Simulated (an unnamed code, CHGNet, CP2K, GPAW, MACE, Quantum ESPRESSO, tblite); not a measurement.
# CP2K on Ge(111) slab, H on both faces (54 atoms): settings against a plane-wave reference, part 2 of 3

Wanted: CP2K inputs and outputs for Ge(111) slab, H on both faces (54 atoms), checked against a plane-wave reference.

Program: CP2K 2026.2; the method stands at each step. Banners, paths, timers and routine set-up lines are dropped from the logs unmarked, and long logs keep their key lines alone; longer cuts are marked.

So far. Step 2 (PBE, DZVP-MOLOPT-SR, 450/50 Ry, OT CG): Forces lie 17 % from the reference's; the SCF took 72 steps. Step 3 (GFN1-xTB, OT DIIS): Against the first run (17 %), the force difference from the reference is 41 % (37 SCF steps against 72); the model has changed, so this is no error of the program alone.

## Step 4: PBE, DZVP-MOLOPT-SR, 450/30 Ry, OT CG

Method: Kohn-Sham DFT, PBE, GTH-PBE pseudopotentials, Gaussian and plane waves, DZVP-MOLOPT-SR-GTH, orbital transformation.

input.inp reads:

```
&GLOBAL
  PROJECT cell
  RUN_TYPE ENERGY_FORCE
  PRINT_LEVEL LOW
&END GLOBAL
&FORCE_EVAL
  METHOD QS
  &DFT
    BASIS_SET_FILE_NAME BASIS_MOLOPT
    POTENTIAL_FILE_NAME GTH_POTENTIALS
    &MGRID
      CUTOFF 450
      REL_CUTOFF 30
    &END MGRID
    &QS
      EPS_DEFAULT 1.0E-12
    &END QS
    &SCF
      SCF_GUESS ATOMIC
      EPS_SCF 1.0E-06
      MAX_SCF 30
      &OT
        MINIMIZER CG
        PRECONDITIONER FULL_ALL
        ENERGY_GAP 0.001
      &END OT
      &OUTER_SCF
        EPS_SCF 1.0E-06
        MAX_SCF 8
      &END OUTER_SCF
      &PRINT
        &RESTART OFF
        &END RESTART
      &END PRINT
    &END SCF
    &XC
      &XC_FUNCTIONAL PBE
      &END XC_FUNCTIONAL
    &END XC
    &PRINT
      &MULLIKEN ON
      &END MULLIKEN
      &HIRSHFELD ON
        SHAPE_FUNCTION DENSITY
      &END HIRSHFELD
      &MO_CUBES
        NHOMO 1
        NLUMO 4
        WRITE_CUBE F
      &END MO_CUBES
    &END PRINT
  &END DFT
  &SUBSYS
    &CELL
      A 12.00243 0.00000 0.00000
      B -6.00122 10.39441 0.00000
      C 0.00000 0.00000 19.14331
    &END CELL
    &TOPOLOGY
      COORD_FILE_NAME structure.xyz
      COORD_FILE_FORMAT XYZ
    &END TOPOLOGY
    &KIND Ge
      BASIS_SET DZVP-MOLOPT-SR-GTH-q4
      POTENTIAL GTH-PBE-q4
    &END KIND
    &KIND H
      BASIS_SET DZVP-MOLOPT-SR-GTH-q1
      POTENTIAL GTH-PBE-q1
    &END KIND
  &END SUBSYS
  &PRINT
    &FORCES ON
    &END FORCES
  &END PRINT
&END FORCE_EVAL
```

structure.xyz reads:

```xyz
54

Ge -0.02875 9.23845 8.30207
Ge 8.02044 0.03378 7.53117
Ge -2.01551 8.09423 11.66268
Ge 0.04813 9.21090 10.77558
Ge 1.97824 5.76557 8.38841
Ge 4.02963 6.94066 7.54802
Ge 0.02148 4.58872 11.60984
Ge 2.01070 5.83968 10.81061
Ge 3.99470 9.26069 8.35337
Ge -5.98952 10.38620 7.49518
Ge 2.04017 8.08124 11.57213
Ge 4.00899 9.23471 10.77730
Ge 4.01079 2.30039 8.35510
Ge 6.02192 3.42506 7.53462
Ge 2.01941 1.18663 11.60965
Ge 4.03984 2.27648 10.78170
Ge 5.95764 5.75143 8.32600
Ge 8.00964 6.88786 7.49173
Ge 4.03960 4.66678 11.59721
Ge 6.00325 5.77409 10.79281
[... 30 atom lines left out ...]
H -0.03631 6.90948 5.99147
H 8.02344 4.59734 13.17711
H 1.99408 3.51144 5.97769
H 9.98992 1.14099 13.12944
```

Command:

```bash
$ OMP_NUM_THREADS=2 cp2k.psmp -i input.inp > output.txt
```

Numbers of over 12 decimals in the logs are rounded to 6 here.

What it wrote:

```text
CP2K| version string:                                       CP2K version 2026.2
 CP2K| Input file name                                                 input.inp
 GLOBAL| Basis set file name                                        BASIS_MOLOPT
 GLOBAL| Potential file name                                      GTH_POTENTIALS
 GLOBAL| Run type                                                   ENERGY_FORCE
 GLOBAL| Total number of message passing processes                             1
 GLOBAL| Number of threads for this process                                    2
[... lines left out ...]
 Number of electrons:                                                        162
[... lines left out ...]
  Step     Update method    Convergence         Total energy    Change
[... lines left out ...]
  Total energy:                                              -151.423434
[... lines left out ...]
  Step     Update method    Convergence         Total energy    Change
[... lines left out ...]
  *** SCF run converged in     7 steps ***
[... lines left out ...]
  Total energy:                                              -151.423920
[... lines left out ...]
  outer SCF loop converged in   2 iterations or   72 steps
[... lines left out ...]
      -0.43435750     -0.43232706     -0.43186336     -0.43022605
      -0.40461758     -0.40181067     -0.40090906     -0.40041823
[...]
-0.07416936     -0.06132626     -0.05563722     -0.03477768
      -0.02864011
 Fermi Energy [eV] :   -0.779337
  Using OT eigensolver for additional unoccupied orbitals spin            1
  Lowest Eigenvalues of the unoccupied subspace spin            1
 WARNING : did not converge in ot_eigensolver
 number of iterations          299  exceeded maximum
 current gradient / target gradient   9.4814208242304494E-005  /    1.0000000000000001E-005
      -0.00308800      0.00791849      0.02072887      0.02233917
 HOMO - LUMO gap [eV] :    0.695308
 ENERGY| Total FORCE_EVAL ( QS ) energy [hartree]           -151.423920
 FORCES| Atomic forces [hartree/bohr]
 FORCES|   Atom     x               y               z               |f|
 FORCES|      1  1.09639114E-02  3.82718440E-03  4.78478429E-03   1.25598110E-02
 FORCES|      2 -8.52206215E-03 -3.98384393E-03 -2.15754983E-03   9.65150646E-03
 FORCES|      3  9.86288035E-03 -5.93392627E-03 -3.26203889E-02   3.45915837E-02
[...]
FORCES|     53  3.53510621E-04 -1.29421892E-03 -2.97949395E-03   3.26762246E-03
 FORCES|     54 -5.27518182E-04  6.75045614E-04  3.06074616E-02   3.06194492E-02
 FORCES| Sum     1.27926251E-05 -7.53865572E-06 -4.59532649E-06
 FORCES| Total atomic force                                       1.55434749E-05
```

The solver for the empty levels stopped short of its threshold, so the gap is rough.

Compared with the plane-wave run:

* r.m.s. force component: 0.5046 eV/Å
* r.m.s. difference of force components: 91.21 meV/Å
* longest difference of force vectors: 261.7 meV/Å
* force difference over r.m.s. force: 17.02 %
* slope of forces against the reference's: 0.9285
* correlation of force components: 0.9865
* gap (highest filled to lowest empty level): 0.6953 eV
* gap difference: 0.0026 eV
* energy less the same-level run's: -0.0042 meV/atom
* r.m.s. force difference from the same-level run: 0.18 meV/Å

This is a coarse setting, run to see what it loses.

Against the first run (17 %), the force difference from the reference is 17 %: the change moves forces by 0.18 meV/Å r.m.s., so most of the difference comes from elsewhere.

## Step 5: PBE, DZVP-UZH, 450/50 Ry, OT CG

Method: Kohn-Sham DFT, PBE, GTH-PBE pseudopotentials, Gaussian and plane waves, DZVP-MOLOPT (UZH set), orbital transformation.

Edit input.inp of step 4 so:

```diff
@@ -8,7 +8,7 @@
   &DFT
-    BASIS_SET_FILE_NAME BASIS_MOLOPT
-    POTENTIAL_FILE_NAME GTH_POTENTIALS
+    BASIS_SET_FILE_NAME BASIS_MOLOPT_UZH
+    POTENTIAL_FILE_NAME POTENTIAL_UZH
     &MGRID
       CUTOFF 450
-      REL_CUTOFF 30
+      REL_CUTOFF 50
     &END MGRID
@@ -63,3 +63,3 @@
     &KIND Ge
-      BASIS_SET DZVP-MOLOPT-SR-GTH-q4
+      BASIS_SET DZVP-MOLOPT-PBE-GTH-q4
       POTENTIAL GTH-PBE-q4
@@ -67,3 +67,3 @@
     &KIND H
-      BASIS_SET DZVP-MOLOPT-SR-GTH-q1
+      BASIS_SET DZVP-MOLOPT-PBE-GTH-q1
       POTENTIAL GTH-PBE-q1
```

structure.xyz is that of step 4.

What it wrote:

```text
CP2K| version string:                                       CP2K version 2026.2
 CP2K| Input file name                                                 input.inp
 GLOBAL| Basis set file name                                    BASIS_MOLOPT_UZH
 GLOBAL| Potential file name                                       POTENTIAL_UZH
 GLOBAL| Run type                                                   ENERGY_FORCE
 GLOBAL| Total number of message passing processes                             1
 GLOBAL| Number of threads for this process                                    2
[... lines left out ...]
 Number of electrons:                                                        162
[... lines left out ...]
  Step     Update method    Convergence         Total energy    Change
[... lines left out ...]
  Total energy:                                              -151.457194
[... lines left out ...]
  Step     Update method    Convergence         Total energy    Change
[... lines left out ...]
  *** SCF run converged in     8 steps ***
[... lines left out ...]
  Total energy:                                              -151.459595
[... lines left out ...]
  outer SCF loop converged in   2 iterations or   74 steps
[... lines left out ...]
      -0.44626543     -0.44430219     -0.44378485     -0.44209122
      -0.41598094     -0.41321861     -0.41236090     -0.41182435
[...]
-0.08499135     -0.07237620     -0.06666038     -0.04568684
      -0.03953154
 Fermi Energy [eV] :   -1.075708
  Using OT eigensolver for additional unoccupied orbitals spin            1
  Lowest Eigenvalues of the unoccupied subspace spin            1
 WARNING : did not converge in ot_eigensolver
 number of iterations          299  exceeded maximum
 current gradient / target gradient   3.1870309863918586E-005  /    1.0000000000000001E-005
      -0.01444950     -0.00411916      0.00866353      0.00935348
 HOMO - LUMO gap [eV] :    0.682517
 ENERGY| Total FORCE_EVAL ( QS ) energy [hartree]           -151.459595
 FORCES| Atomic forces [hartree/bohr]
 FORCES|   Atom     x               y               z               |f|
 FORCES|      1  1.10577219E-02  3.80643968E-03  4.44865412E-03   1.25121029E-02
 FORCES|      2 -8.48349754E-03 -3.92516024E-03  1.54024029E-03   9.47359243E-03
 FORCES|      3  9.81602418E-03 -6.05434030E-03 -3.46802954E-02   3.65476710E-02
[...]
FORCES|     53  2.97383979E-04 -1.07913827E-03 -5.69477365E-03   5.80374221E-03
 FORCES|     54 -5.67539456E-04  5.93761941E-04  3.19300850E-02   3.19406478E-02
 FORCES| Sum    -2.81037275E-07 -2.19670040E-07  2.40940753E-06
 FORCES| Total atomic force                                       2.43566860E-06
```

The solver for the empty levels stopped short of its threshold, so the gap is rough.

Numbers from this run, and their distance from the reference:

```yaml
r_m_s_force_component: 0.5223 eV/Å
r_m_s_difference_of_force_components: 22.02 meV/Å
longest_difference_of_force_vectors: 96.39 meV/Å
force_difference_over_r_m_s_force: 4.108 %
slope_of_forces_against_the_reference_s: 0.9738
correlation_of_force_components: 0.9995
spacing_of_highest_filled_and_lowest_empty_level: 0.6825 eV
gap_difference: -0.0102 eV
```

Against the first run (17 %), the force difference from the reference is 4.1 %, with 558 basis functions against 558; this set comes with other potentials too, so the change isn't the basis's alone.

## Step 6: r2SCAN, SCAN potentials, DZVP-UZH(SCAN), 600/50 Ry, OT CG

Method: Kohn-Sham DFT, r2SCAN, GTH-SCAN pseudopotentials, Gaussian and plane waves, DZVP-MOLOPT (UZH set), orbital transformation.

Edit input.inp of step 5 so:

```diff
@@ -11,4 +11,5 @@
     &MGRID
-      CUTOFF 450
+      CUTOFF 600
       REL_CUTOFF 50
+      NGRIDS 5
     &END MGRID
@@ -36,3 +37,7 @@
     &XC
-      &XC_FUNCTIONAL PBE
+      &XC_FUNCTIONAL
+        &MGGA_X_R2SCAN
+        &END MGGA_X_R2SCAN
+        &MGGA_C_R2SCAN
+        &END MGGA_C_R2SCAN
       &END XC_FUNCTIONAL
@@ -58,13 +63,13 @@
     &END CELL
-    &TOPOLOGY
-      COORD_FILE_NAME structure.xyz
-      COORD_FILE_FORMAT XYZ
-    &END TOPOLOGY
+    &COORD
+      SCALED
+[... 54 atom lines left out: the same atoms as in the first run ...]
+    &END COORD
     &KIND Ge
-      BASIS_SET DZVP-MOLOPT-PBE-GTH-q4
-      POTENTIAL GTH-PBE-q4
+      BASIS_SET DZVP-MOLOPT-SCAN-GTH-q4
+      POTENTIAL GTH-SCAN-q4
     &END KIND
     &KIND H
-      BASIS_SET DZVP-MOLOPT-PBE-GTH-q1
-      POTENTIAL GTH-PBE-q1
+      BASIS_SET DZVP-MOLOPT-SCAN-GTH-q1
+      POTENTIAL GTH-SCAN-q1
     &END KIND
```

What it wrote:

```text
CP2K| version string:                                       CP2K version 2026.2
 CP2K| Input file name                                                 input.inp
 GLOBAL| Basis set file name                                    BASIS_MOLOPT_UZH
 GLOBAL| Potential file name                                       POTENTIAL_UZH
 GLOBAL| Run type                                                   ENERGY_FORCE
 GLOBAL| Total number of message passing processes                             1
 GLOBAL| Number of threads for this process                                    2
 TOTAL NUMBERS AND MAXIMUM NUMBERS
  Total number of            - Atomic kinds:                                   2
                             - Atoms:                                         54
[... lines left out ...]
 Number of electrons:                                                        162
[... lines left out ...]
  Step     Update method    Convergence         Total energy    Change
[... lines left out ...]
  Total energy:                                              -152.913095
[... lines left out ...]
  Step     Update method    Convergence         Total energy    Change
[... lines left out ...]
  *** SCF run converged in     7 steps ***
[... lines left out ...]
  Total energy:                                              -152.913568
[... lines left out ...]
  outer SCF loop converged in   2 iterations or   72 steps
[... lines left out ...]
      3       Ge     1       4.000          3.943                         0.057
[...]
53       H      2       1.000          1.056                        -0.056
     54       H      2       1.000          1.054                        -0.054
  Total Charge                                                           -0.000
 !-----------------------------------------------------------------------------!
  Eigenvalues of the occupied subspace spin            1
      -0.50485221     -0.47101569     -0.46610182     -0.46387310
      -0.46341501     -0.46136010     -0.46087706     -0.45920033
      -0.43257193     -0.42972278     -0.42883840     -0.42832920
[...]
-0.09269206     -0.08024117     -0.07422177     -0.05381804
      -0.04735901
 Fermi Energy [eV] :   -1.288704
  Using OT eigensolver for additional unoccupied orbitals spin            1
  Lowest Eigenvalues of the unoccupied subspace spin            1
 WARNING : did not converge in ot_eigensolver
 number of iterations          299  exceeded maximum
 current gradient / target gradient   9.4031488139587665E-005  /    1.0000000000000001E-005
      -0.01095805      0.00236957      0.00996127      0.01103779
 HOMO - LUMO gap [eV] :    0.990521
 ENERGY| Total FORCE_EVAL ( QS ) energy [hartree]           -152.913568
 FORCES| Atomic forces [hartree/bohr]
 FORCES|   Atom     x               y               z               |f|
 FORCES|      1  1.03494941E-02  3.19502533E-03  5.33579920E-03   1.20743931E-02
 FORCES|      2 -8.35483066E-03 -4.12891668E-03  1.35283168E-03   9.41707502E-03
 FORCES|      3  9.52802462E-03 -5.86552928E-03 -3.47646925E-02   3.65208369E-02
[...]
FORCES|     53  5.53016963E-04 -1.81140019E-03  4.53753392E-03   4.91693120E-03
 FORCES|     54 -4.15112861E-04  1.00312861E-03  2.08941350E-02   2.09223198E-02
 FORCES| Sum     5.85855979E-06  7.99754880E-06 -8.10024749E-05
 FORCES| Total atomic force                                       8.16068897E-05
```

The solver for the empty levels stopped short of its threshold, so the gap is rough.

Against the reference:

- r.m.s. force component: 0.4957 eV/Å
- r.m.s. difference of force components: 185.4 meV/Å
- longest difference of force vectors: 613.1 meV/Å
- force difference over r.m.s. force: 34.59 %
- slope of forces against the reference's: 0.8677
- correlation of force components: 0.9384
- gap (highest filled to lowest empty level): 0.9905 eV
- gap difference: 0.2978 eV

Against the first run (17 %), the force difference from the reference is 35 %; the model has changed, so this is no error of the program alone.

The difference per atom is largest on H (0.55 eV/Å on average, against 0.069 on Ge).

## Step 7: PBE+D3, DZVP-MOLOPT-SR, 450/50 Ry, OT CG

Method: Kohn-Sham DFT, PBE+D3, GTH-PBE pseudopotentials, Gaussian and plane waves, DZVP-MOLOPT-SR-GTH, orbital transformation.

Edit input.inp of step 6 so:

```diff
@@ -8,8 +8,7 @@
   &DFT
-    BASIS_SET_FILE_NAME BASIS_MOLOPT_UZH
-    POTENTIAL_FILE_NAME POTENTIAL_UZH
+    BASIS_SET_FILE_NAME BASIS_MOLOPT
+    POTENTIAL_FILE_NAME GTH_POTENTIALS
     &MGRID
-      CUTOFF 600
+      CUTOFF 450
       REL_CUTOFF 50
-      NGRIDS 5
     &END MGRID
@@ -37,8 +36,12 @@
     &XC
-      &XC_FUNCTIONAL
-        &MGGA_X_R2SCAN
-        &END MGGA_X_R2SCAN
-        &MGGA_C_R2SCAN
-        &END MGGA_C_R2SCAN
+      &XC_FUNCTIONAL PBE
       &END XC_FUNCTIONAL
+      &VDW_POTENTIAL
+        POTENTIAL_TYPE PAIR_POTENTIAL
+        &PAIR_POTENTIAL
+          TYPE DFTD3
+          PARAMETER_FILE_NAME dftd3.dat
+          REFERENCE_FUNCTIONAL PBE
+        &END PAIR_POTENTIAL
+      &END VDW_POTENTIAL
     &END XC
@@ -63,13 +66,13 @@
     &END CELL
-    &COORD
-      SCALED
-[... 54 atom lines left out: the same atoms as in the first run ...]
-    &END COORD
+    &TOPOLOGY
+      COORD_FILE_NAME structure.xyz
+      COORD_FILE_FORMAT XYZ
+    &END TOPOLOGY
     &KIND Ge
-      BASIS_SET DZVP-MOLOPT-SCAN-GTH-q4
-      POTENTIAL GTH-SCAN-q4
+      BASIS_SET DZVP-MOLOPT-SR-GTH-q4
+      POTENTIAL GTH-PBE-q4
     &END KIND
     &KIND H
-      BASIS_SET DZVP-MOLOPT-SCAN-GTH-q1
-      POTENTIAL GTH-SCAN-q1
+      BASIS_SET DZVP-MOLOPT-SR-GTH-q1
+      POTENTIAL GTH-PBE-q1
     &END KIND
```

structure.xyz is that of step 5.

What it wrote:

```text
CP2K| version string:                                       CP2K version 2026.2
 CP2K| Input file name                                                 input.inp
 GLOBAL| Basis set file name                                        BASIS_MOLOPT
 GLOBAL| Potential file name                                      GTH_POTENTIALS
[... lines left out ...]
  Step     Update method    Convergence         Total energy    Change
[... lines left out ...]
  Total energy:                                              -151.581543
[... lines left out ...]
  Step     Update method    Convergence         Total energy    Change
[... lines left out ...]
  *** SCF run converged in     7 steps ***
[... lines left out ...]
  Total energy:                                              -151.582030
[... lines left out ...]
  outer SCF loop converged in   2 iterations or   72 steps
[... lines left out ...]
 Fermi Energy [eV] :   -0.779322
[... lines left out ...]
 WARNING : did not converge in ot_eigensolver
 number of iterations          299  exceeded maximum
 current gradient / target gradient   4.6778158490704303E-005  /    1.0000000000000001E-005
      -0.00310729      0.00790575      0.02071791      0.02231357
 HOMO - LUMO gap [eV] :    0.694768
 ENERGY| Total FORCE_EVAL ( QS ) energy [hartree]           -151.582030
 FORCES| Atomic forces [hartree/bohr]
 FORCES|   Atom     x               y               z               |f|
 FORCES|      1  1.09653667E-02  3.81312341E-03  4.87595740E-03   1.25918282E-02
 FORCES|      2 -8.51458617E-03 -3.98987278E-03 -1.95963432E-03   9.60507309E-03
 FORCES|      3  9.86757904E-03 -5.94529434E-03 -3.27918253E-02   3.47565742E-02
[...]
FORCES|     53  3.47691430E-04 -1.30138420E-03 -2.80285908E-03   3.10974423E-03
 FORCES|     54 -5.26384039E-04  6.72748320E-04  3.04376723E-02   3.04496562E-02
 FORCES| Sum    -2.84847262E-07 -1.60094304E-07  3.53217262E-07
 FORCES| Total atomic force                                       4.81176249E-07
```

The solver for the empty levels stopped short of its threshold, so the gap is rough.

Numbers from this run, and their distance from the reference:

| Item | Value |
| --- | --- |
| r.m.s. force component | 0.5047 eV/Å |
| r.m.s. difference of force components | 90.06 meV/Å |
| longest difference of force vectors | 249.5 meV/Å |
| force difference over r.m.s. force | 16.8 % |
| slope of forces against the reference's | 0.9292 |
| correlation of force components | 0.9868 |
| gap (highest filled to lowest empty level) | 0.6948 eV |
| gap difference | 0.0021 eV |

Against the first run (17 %), the force difference from the reference is 17 %; the model has changed, so this is no error of the program alone.

(Part 2 of 3 ends here.)

[Also dropped from logs without a mark: logging warnings of Python, and SIESTA's first energy breakdown and zero terms.]

[Logs are printed without paths, hosts, clocks, repeated set-up lines and the standing remarks that a program may print on its own settings, such as how far it seeks lower states.]

[Hosts, paths, dates, database ids (printed as entryN), source tags and the programs' standing remarks are cut or masked in the printed files.]

[This study's Quantum ESPRESSO runs used version 7.5.]
